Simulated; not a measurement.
### AgF (model cell, started as CsCl type): relaxing the cell for a phonon run

It takes space group Pm-3m (No. 221, cubic). Conventional cell: a = 2.902 Å, b = 2.902 Å, c = 2.902 Å, α = 90.00°, β = 90.00°, γ = 90.00°. Nearest to Ag lie 8 F at 2.51 Å. Nearest to F lie 8 Ag at 2.51 Å. Farther neighbours and most contacts between anions are not listed.

```
Ag F
1.0
     2.90187    0.00000    0.00000
     0.00000    2.90187    0.00000
     0.00000    0.00000    2.90187
Ag F
1 1
Direct
  0.00000 0.00000 0.00000
  0.50000 0.50000 0.50000
```

```
method                                       : DFT LDA, scalar-relativistic, plane waves, PAW
program                                      : unnamed code
settings of one run                          : cutoff 420 eV, 12×12×12 k-mesh, Methfessel-Paxton occupations, smearing width 0.15 eV
cost                                         : 3 runs, 22 s in all on 4 threads of Arm Neoverse N1, shared host (the runs of this entry)
notes                                        : The structure was built from a prototype and need not be the compound’s stable phase. The starting cell was built on a prototype and not taken from a measurement, so the phase need not exist.
space group after relaxation (within 0.01 Å) : Pm-3m
lattice constant a                           : 2.902 Å
lattice constant b                           : 2.902 Å
lattice constant c                           : 2.902 Å
volume per atom                              : 12.2 Å³
```

The forces vanish by symmetry and the pressure is 0.004 GPa, within the tolerances set. The cell now holds 12.22 Å³/atom. The relaxation keeps the symmetry of its start, so it says nothing on stability against lower symmetry.

[Logs are printed without paths, hosts, clocks, repeated set-up lines and the standing remarks that a program may print on its own settings, such as how far it seeks lower states.]

[Hosts, paths, dates, database ids (printed as entryN), source tags and the programs' standing remarks are cut or masked in the printed files.]
